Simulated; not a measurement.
# 1T-MgF2 monolayer in a perpendicular field, part 2 of 2

What dipole does a perpendicular field induce in the 1T-MgF2 monolayer, and does the gap follow? A positive field points along +c.

Plane-wave DFT, PBE-D3(BJ), built-in PAW (set soft_1); PAW set soft_1.

So far. Step 2 (Relaxing the slab): The lattice constant a goes from 3.100 to 3.096 Å.

## Step 3: Atoms held, field 0

A sawtooth potential applies the field, turning back in the middle of the vacuum. With the dipole correction the typed value is the field outside the slab. The induced dipole is small, so the SCF threshold is tight.

The cell differs from the one that the last finished run ended in (c 34.589 → 19.893 Å).

input.yaml reads:

```yaml
crystal:
  lattice:
    - [3.0956096548, 0.0, 0.0]
    - [-1.5478048274, 2.6808766013, 0.0]
    - [0.0, 0.0, 19.8930275148]
  atoms:
    - { symbol: F, position: [0.6666666667, 0.3333333333, 0.4524198236] }
    - { symbol: Mg, position: [0.0, 0.0, 0.5] }
    - { symbol: F, position: [0.3333333333, 0.6666666667, 0.5475801764] }
kpoints:
  mp_grid: { grid: [18, 18, 1] }
  band_path:
    path: [[0, 0, 0], [0.5, 0, 0], [0.33333333, 0.33333333, 0], [0, 0, 0]]
    npoints: 16
hamiltonian:
  xc: pbe
  dispersion: d3bj
  pseudopotentials: { kind: paw, paw: { folder: soft_1 } }
scf:
  occupations: { method: fermi_dirac, width: 0.02585 }
  convergence: { dr2_threshold: 1.0e-10 }
efield:
  axis: 3
  dipole_correction: true
  ramp_position: 0.97
  ramp_width: 0.06
  amplitude: 0
output:
  dos: { projected: true, e_range: [-6, 5] }
  write_potential: true
  write_density: true
  volumetric_format: npy
  elf: true
```

The run is started by

```
> dft run input.yaml --threads 2 --pin off --max-ram 3072MiB --backend cpu --events-out ev --progress --plain --runs-dir out
```

Numbers of over 12 decimals in the logs are rounded to 6 here.

The log of the run:

```text
[...]
Crystal: 3 atoms, lattice volume = 165.091 Å³
Basis set: ecut = 420 eV, 3187 PW (Γ)
Bands: 16, of which v1, the nominal top of the filled ones, is band 12 counted from 1 (11 counted from 0)
Symmetry: 6 space group operations
k-points: 37 of 324 (time reversal used)
[...]
SCF iter   1: F=—  HF=-3546.824311 eV  |F-HF|=—  |Δ(HF+E_count)|=         —  Δρ=5.55e-2  dr2=4.51e0  ethr=3.10e-3  p=0.000 e·Å  D=7.27e-14 V/Å  ΔV_dip=-0.00 eV  dr2_dipole=5.97e-10  V_vac-E_F(+/−)=8.44/8.44 eV  ⟨swp⟩=7.5  Hψ=3726  notcnv=0
efield: sawtooth ramp at fractional position 0.9700 (set: `efield.ramp_position`, or a place that a band, a saddle search or an elastic batch's reference lends), width 0.0600; the density the first Hamiltonian is built on has a dipole p = 0.000 e·Å; the dipole correction subtracts the counter field D = 7.27e-14 V/Å, which shifts the + side's vacuum level by -0.00 eV against the − side's; the planar-averaged density in the ramp window peaks in size at 5.7e-6 e/Å³
[...]
SCF iter   2: F=—  HF=-3545.649285 eV  |F-HF|=—  |Δ(HF+E_count)|=    1.18e0  Δρ=3.25e-2  dr2=6.48e-1  ethr=3.10e-3  p=-0.000 e·Å  D=-1.81e-5 V/Å  ΔV_dip=0.00 eV  dr2_dipole=6.13e-10  V_vac-E_F(+/−)=5.98/5.98 eV  ⟨swp⟩=3.7  Hψ=1626  notcnv=0
[...]
SCF iter  10: F=-3545.483506 eV  HF=-3545.483506 eV  |F-HF|=1.18e-11  |Δ(HF+E_count)|=  9.73e-11  Δρ=7.56e-8  dr2=6.98e-12  ethr=1.00e-12  p=-0.000 e·Å  D=-4.51e-7 V/Å  ΔV_dip=0.00 eV  dr2_dipole=4.55e-13  V_vac-E_F(+/−)=5.98/5.98 eV  ⟨swp⟩=6.6  Hψ=2348  notcnv=0
SCF 1 converged in 10 iterations: F = -3545.483506 eV  dr2 = 6.98e-12
[...]
NSCF: frozen V_eff on 49 k-points
efield: sawtooth ramp at fractional position 0.9700 (kept from the solve that this one continues, or follows in the run), width 0.0600; the density the first Hamiltonian is built on has a dipole p = -0.000 e·Å; the dipole correction subtracts the counter field D = -4.51e-7 V/Å, which shifts the + side's vacuum level by +0.00 eV against the − side's; the planar-averaged density in the ramp window peaks in size at 6.0e-6 e/Å³
[...]
SCF converged after 10 iterations
Free energy (F): -3545.483506 eV
[...]
Internal energy: -3545.483506 eV  (E = F + TS)
E sigma→0 (E₀):  -3545.483506 eV
Fermi energy:    -3.629050 eV
Dipole field:    D = 0.000001 V/Å  (p = 0.000001 e·Å, saw-weighted, corrected)
Work function:   Φ+ = 5.9783 eV   Φ− = 5.9782 eV
Levels:          The Fermi level and band energies are counted from a zero that moves with the ramp; work functions are not
[...]
--- Band table (eV; the first three rows and the last of 37) ---
  k-point 0: bands = [... 8 lower, -8.4484, -7.8135, -7.8135, -7.6702, 0.0673, 1.5979, 2.3119, 3.0370]
  k-point 1: bands = [... 8 lower, -8.4597, -7.8623, -7.8193, -7.6294, 0.1727, 1.6607, 2.3776, 3.1037]
  k-point 2: bands = [... 8 lower, -8.4918, -7.9884, -7.8360, -7.5476, 0.4750, 1.8478, 2.5743, 3.3027]
  k-point 36: bands = [... 8 lower, -9.5846, -8.4797, -7.6963, -7.6963, 6.2042, 6.7297, 6.7297, 7.0406]
```

The job ended after 10 s (2 threads of Arm Neoverse V1, shared host; peak memory 0.46 GiB; 20 s of CPU time).

The column dr2 measures how far the density is from self-consistency, as an energy; F and HF (Harris–Foulkes) agree once it is small.

This step gave:

| Property | Result |
| --- | --- |
| gap on the k-mesh | 7.498 eV |
| dipole along the normal | 5.00e-7 e·Å |
| gap along the path | 7.496 eV |
| smallest direct gap along the path | 7.737 eV |
| ionisation energy, upper face | 9.778 eV |
| electron affinity, upper face | 2.282 eV |
| gap, the smaller of path and mesh | 7.496 eV |

Running mean over a fixed 2.5 Å (it still follows the layers) of the planar mean; the ramp of the sawtooth is left out. Table of electron's electrostatic potential energy less the Fermi level by z:

```csv
z (Å),electron's electrostatic potential energy less the Fermi level (eV)
2.80,5.98
3.24,5.98
3.54,5.98
3.98,5.98
4.27,5.98
4.72,5.98
5.16,5.98
5.45,5.98
5.89,5.98
6.34,5.97
6.63,5.95
7.07,5.81
7.37,5.33
7.81,3.62
8.25,1.26
8.55,-0.717
8.99,-4.00
9.43,-6.49
9.73,-7.66
10.17,-7.66
10.46,-6.49
10.90,-4.00
11.35,-0.717
11.64,1.26
12.08,3.62
12.53,5.33
12.82,5.81
13.26,5.95
13.56,5.97
14.00,5.98
14.44,5.98
14.74,5.98
15.18,5.98
15.62,5.98
15.91,5.98
16.36,5.98
16.65,5.98
17.09,5.98
```

The density of states has structure finer than the step of the table below, so its rows give means over 0.5 eV, whole bins alone (the curve runs from -6 to 5 eV). Peaks (eV: height): -5.97: 16.0, -5.75: 9.60, -5.17: 5.76, -4.54: 13.2, -4.37: 15.5, -3.82: 15.9.

Table of density of states by energy, zero at the Fermi level of the run, which the smearing sets inside the gap; means over each step:

```csv
energy (eV),density of states (states/eV a cell)
-5.5,2.57
-5.0,2.84
-4.5,6.68
-4.0,4.83
-3.5,0
-3.0,0
-2.5,0
-2.0,0
-1.5,0
-1.0,0
-0.5,0
0.0,0
0.5,0
1.0,0
1.5,0
2.0,0
2.5,0
3.0,0
3.5,0.0105
4.0,0.225
4.5,0.250
```

Projected DOS per atom over height of the atomic layer and energy from the Fermi level. Layers: F Mg F from below.

Ten even steps from '_' (0.00 states/eV) to '@' (2.91 states/eV), each cell a mean:
```
______
______
______
______
______
______
______
______
______
______
______
______
______
______
______
______
______
++__++
@@__@@
++__++
++__++
##__##
```
Columns: height of the atomic layer (Å) from 9 to 10.9; rows upwards: energy from the Fermi level (eV) from -5.96 to 4.93.

The electronic bands at the labelled points (eV, zero at the Fermi level of the run, which the smearing sets inside the gap):

```csv
point,band 9,band 10,band 11,band 12,band 13,band 14,band 15,band 16
Γ,-4.82,-4.18,-4.18,-4.04,3.70,5.23,5.94,6.67
halfway,-5.00,-4.63,-4.28,-3.81,5.49,6.46,7.26,7.98
M,-5.16,-4.39,-4.32,-4.07,8.79,9.09,9.71,9.94
halfway,-5.51,-4.64,-4.21,-4.01,9.34,9.37,9.99,10.36
K,-5.96,-4.85,-4.07,-4.07,9.83,10.36,10.36,10.67
halfway,-5.22,-4.52,-4.40,-3.80,5.99,6.87,7.70,8.42
Γ,-4.82,-4.18,-4.18,-4.04,3.70,5.23,5.94,6.67
```

The electronic bands as a text plot (rows in eV, shown from -6.6 to 6.7 only):

```
    6.4 |+  ++++ +++ +                             +  +++++++   +
    5.8 |+++   ++   +                               ++   +++ ++++
    5.3 |++++++  +++                                  +++   +++++
    4.7 |      ++                                        +
    4.2 |   +++                                           +++
    3.6 |+++                                                 ++++
    3.1 |
    2.5 |
    2.0 |
    1.4 |
    0.9 |
    0.3 |
   -0.3 |
   -0.8 |
   -1.4 |
   -1.9 |
   -2.5 |
   -3.0 |
   -3.6 |       ******                           *********
   -4.1 |****************************************   *************
   -4.7 |*****************     **********************************
   -5.2 |   ************************            *************
   -5.8 |********************************************************
   -6.3 |            *******************************
         Γ                   M           K                      Γ
```

ELF in the ca plane at fractional y = 0.000, with atoms of Mg within 0.2 Å of it. It is the smooth field of the valence electrons, not physical close to the nuclei.

Ten even steps from '0' (0.00) to '9' (0.62), each cell a mean:
```
00000000000000000000004443000000000000000000
00000000000000000001211221121000000000000000
00000000000000000024773014774100000000000000
00000000000000000136996127996310000000000000
00000000000000000136895116985200000000000000
00000000000000000013541001442100000000000000
00000000000000000000002442000000000000000000
00000000000000000000005234000000000000000000
```
Columns run along c (16.0 Å, from fractional 0.07 to 0.88 of the cell), rows up along a (3.1 Å). Atoms in or near the plane, at fractional coordinates: Mg at (0.50, 0.00).

Valence density in the ca plane at fractional y = 0.000, with atoms of Mg within 0.2 Å of it. It is the smooth field of the valence electrons, not physical close to the nuclei.

Values in e/Å³, 5 rows by 16 columns, each cell a mean:
```
 0  0  0  0  0  0  0  0  6  1  0  0  0  0  0  0
 0  0  0  0  0  0  0  0  0  0  0  0  0  0  0  0
 0  0  0  0  0  0  0  0  0  0  0  0  0  0  0  0
 0  0  0  0  0  0  0  0  0  0  0  0  0  0  0  0
 0  0  0  0  0  0  0  0 12  2  0  0  0  0  0  0
```
Columns run along c (16.0 Å, from fractional 0.07 to 0.88 of the cell), rows up along a (3.1 Å). Atoms in or near the plane, at fractional coordinates: Mg at (0.50, 0.00).

Electrostatic potential energy in the ca plane at fractional y = 0.000, with atoms of Mg within 0.2 Å of it. With pseudopotentials it is smooth inside the atoms' cores, unlike the true potential.

Ten even steps from '0' (-28 eV) to '9' (2 eV), each cell a mean:
```
99999999999999999999850000689999999999999999
99999999999999999999874114789999999999999999
99999999999999999999987777899999999999999999
99999999999999999999998888899999999999999999
99999999999999999999988778899999999999999999
99999999999999999999876456899999999999999999
99999999999999999999861002689999999999999999
99999999999999999999740000589999999999999999
```
Columns run along c (16.0 Å, from fractional 0.07 to 0.88 of the cell; values clipped at the 3rd and 97th percentile), rows up along a (3.1 Å). Atoms in or near the plane, at fractional coordinates: Mg at (0.50, 0.00).

The gap is 7.50 eV, with the valence edge 9.78 eV and the conduction edge 2.28 eV under the upper vacuum level.

## Step 4: Atoms held, field 0.1 V/Å

Edit input.yaml of step 3 so:

```diff
@@ -24,7 +24,6 @@
   dipole_correction: true
-  ramp_position: 0.97
-  ramp_width: 0.06
-  amplitude: 0
+  ramp_position: 0.913
+  ramp_width: 0.1739
+  amplitude: 0.1
 output:
-  dos: { projected: true, e_range: [-6, 5] }
   write_potential: true
@@ -32,2 +31 @@
   volumetric_format: npy
-  elf: true
```

The log of the run:

```text
[...]
Crystal: 3 atoms, lattice volume = 165.091 Å³
Basis set: ecut = 420 eV, 3187 PW (Γ)
Bands: 16, of which v1, the nominal top of the filled ones, is band 12 counted from 1 (11 counted from 0)
Symmetry: 6 space group operations
k-points: 37 of 324 (time reversal used)
[...]
--- Band table (eV; the first three rows and the last of 37) ---
  k-point 0: bands = [... 8 lower, -8.4510, -7.8111, -7.8111, -7.6694, 0.0590, 1.5537, 2.1510, 3.0673]
  k-point 1: bands = [... 8 lower, -8.4623, -7.8601, -7.8169, -7.6286, 0.1641, 1.6173, 2.2162, 3.1332]
  k-point 2: bands = [... 8 lower, -8.4944, -7.9862, -7.8337, -7.5468, 0.4651, 1.8071, 2.4115, 3.3301]
  k-point 36: bands = [... 8 lower, -9.5663, -8.4785, -7.7171, -7.6745, 6.1955, 6.6776, 6.7750, 7.0426]
[key lines of the parts left out:]
SCF converged after 10 iterations
Free energy (F): -3545.483978 eV
Fermi energy:    -3.632753 eV
Dipole field:    D = 0.010362 V/Å  (p = 0.009453 e·Å, saw-weighted, corrected)
```

Run time: 9.7 s. Hardware: 2 threads; peak memory 0.43 GiB; 19 s of CPU time.

The dipole is 0.00945 e·Å, and the gap 7.487 eV.

## Step 5: Atoms held, field -0.1 V/Å

Edit input.yaml of step 4 so:

```diff
@@ -26,3 +26,3 @@
   ramp_width: 0.1739
-  amplitude: 0.1
+  amplitude: -0.1
 output:
```

The log of the run:

```text
[...]
Crystal: 3 atoms, lattice volume = 165.091 Å³
Basis set: ecut = 420 eV, 3187 PW (Γ)
Bands: 16, of which v1, the nominal top of the filled ones, is band 12 counted from 1 (11 counted from 0)
Symmetry: 6 space group operations
k-points: 37 of 324 (time reversal used)
[...]
--- Band table (eV; the first three rows and the last of 37) ---
  k-point 0: bands = [... 8 lower, -8.4512, -7.8112, -7.8112, -7.6695, 0.0589, 1.5536, 2.1511, 3.0674]
  k-point 1: bands = [... 8 lower, -8.4625, -7.8602, -7.8170, -7.6287, 0.1639, 1.6171, 2.2163, 3.1333]
  k-point 2: bands = [... 8 lower, -8.4946, -7.9864, -7.8339, -7.5470, 0.4649, 1.8069, 2.4116, 3.3302]
  k-point 36: bands = [... 8 lower, -9.5664, -8.4787, -7.7173, -7.6746, 6.1954, 6.6774, 6.7749, 7.0424]
[key lines of the parts left out:]
SCF converged after 10 iterations
Free energy (F): -3545.483978 eV
Fermi energy:    -3.632931 eV
Dipole field:    D = -0.010361 V/Å  (p = -0.009453 e·Å, saw-weighted, corrected)
```

Elapsed: 9.7 s, on 2 threads; peak memory 0.43 GiB.

The dipole is -0.00945 e·Å, and the gap 7.487 eV.

## Step 6: Response, atoms held

This step: plane-wave DFT, PBE-D3(BJ), built-in PAW (set soft_1); response to a field along the normal, atoms held; PAW set soft_1.

The dipoles give the slope, and the difference of two potentials shows where the field is screened.

This step gave:

```yaml
equivalent_conductor_thickness_p_eps_0ae: 2.061 Å
distance_between_the_outer_atoms: 1.893 Å
```

Dipole of the cell against applied field:

```csv
applied field (V/Å),dipole of the cell (e·Å)
-0.1000,-0.00945
0.0000,5.0e-7
0.1000,0.00945
```

Local field over the applied field, running mean. From the potentials at -0.1 and 0.1 V/Å; running mean over 2.5 Å. Local field over applied field against z:

```csv
z (Å),local field over applied field
4.5,1.000
5.0,1.000
5.5,0.999
6.0,0.996
6.5,0.983
7.0,0.944
7.5,0.858
8.0,0.745
8.5,0.634
9.0,0.540
9.5,0.462
10.0,0.438
10.5,0.475
11.0,0.559
11.5,0.656
12.0,0.770
12.5,0.880
13.0,0.956
13.5,0.987
14.0,0.997
14.5,0.999
15.0,1.000
15.5,1.000
```

Electrons, planar mean, per unit field. Induced electron density against z:

```csv
z (Å),induced electron density (e/Å³ per V/Å)
4.13,0
4.42,7.0e-8
4.72,2.3e-7
5.01,6.7e-7
5.45,2.8e-6
5.75,6.8e-6
6.04,1.6e-5
6.34,3.7e-5
6.63,8.5e-5
6.93,1.9e-4
7.22,4.0e-4
7.52,8.1e-4
7.96,0.00205
8.25,0.00309
8.55,0.00273
8.84,3.8e-4
9.14,9.9e-4
9.43,-8.6e-4
9.73,-8.4e-4
10.17,8.4e-4
10.46,8.6e-4
10.76,-9.9e-4
11.05,-3.8e-4
11.35,-0.00273
11.64,-0.00309
11.94,-0.00205
12.38,-8.1e-4
12.67,-4.0e-4
12.97,-1.9e-4
13.26,-8.5e-5
13.56,-3.7e-5
13.85,-1.6e-5
14.15,-6.8e-6
14.44,-2.8e-6
14.88,-6.7e-7
15.18,-2.3e-7
15.47,-7.0e-8
15.77,0
```

The smaller of the gaps on the path and on the k-mesh, counted as 0 under 0.03 eV; in a wide-gap layer a fall can come from a state in the tilted vacuum. The gap stays at 7.49 eV for applied field from -0.1 to 0.1 V/Å.

By hand: between -0.1 and 0.1 V/Å the dipole changes by 0.01891 e·Å, a slope of 0.09453 e·Å²/V. A perfect conductor of thickness t has p = ε₀AEt, so t = 180.95 × 0.09453 / 8.299 = 2.06 Å (e/ε₀ = 180.95 V·Å, A in Å²).

The induced dipole is that of a conductor 2.06 Å thick.

## Step 7: Results

* gap without field: 7.50 eV
* ionisation energy, upper face: 9.78 eV
* electron affinity, upper face: 2.28 eV
* equivalent conductor thickness, atoms held: 2.06 Å

In words: The induced dipole equals that of a perfect conductor 2.06 Å thick, while the outer atoms lie 1.89 Å apart; an out-of-plane ε follows only once a thickness t is chosen, by 1 − 1/ε = 2.06 Å / t. The gap stays within 0.01 eV of 7.50 eV over the fields run, up to 0.1 V/Å in size. Semilocal functionals give gaps that are too small, and excitons are not included.

[Logs are printed without paths, hosts, clocks, repeated set-up lines and the standing remarks that a program may print on its own settings, such as how far it seeks lower states.]

[Hosts, paths, dates, database ids (printed as entryN), source tags and the programs' standing remarks are cut or masked in the printed files.]

[Maps of the electrostatic potential energy from the program leave out the sawtooth potential of an applied field or a dipole correction, so their vacuum need not be flat; planar profiles and work functions include it.]
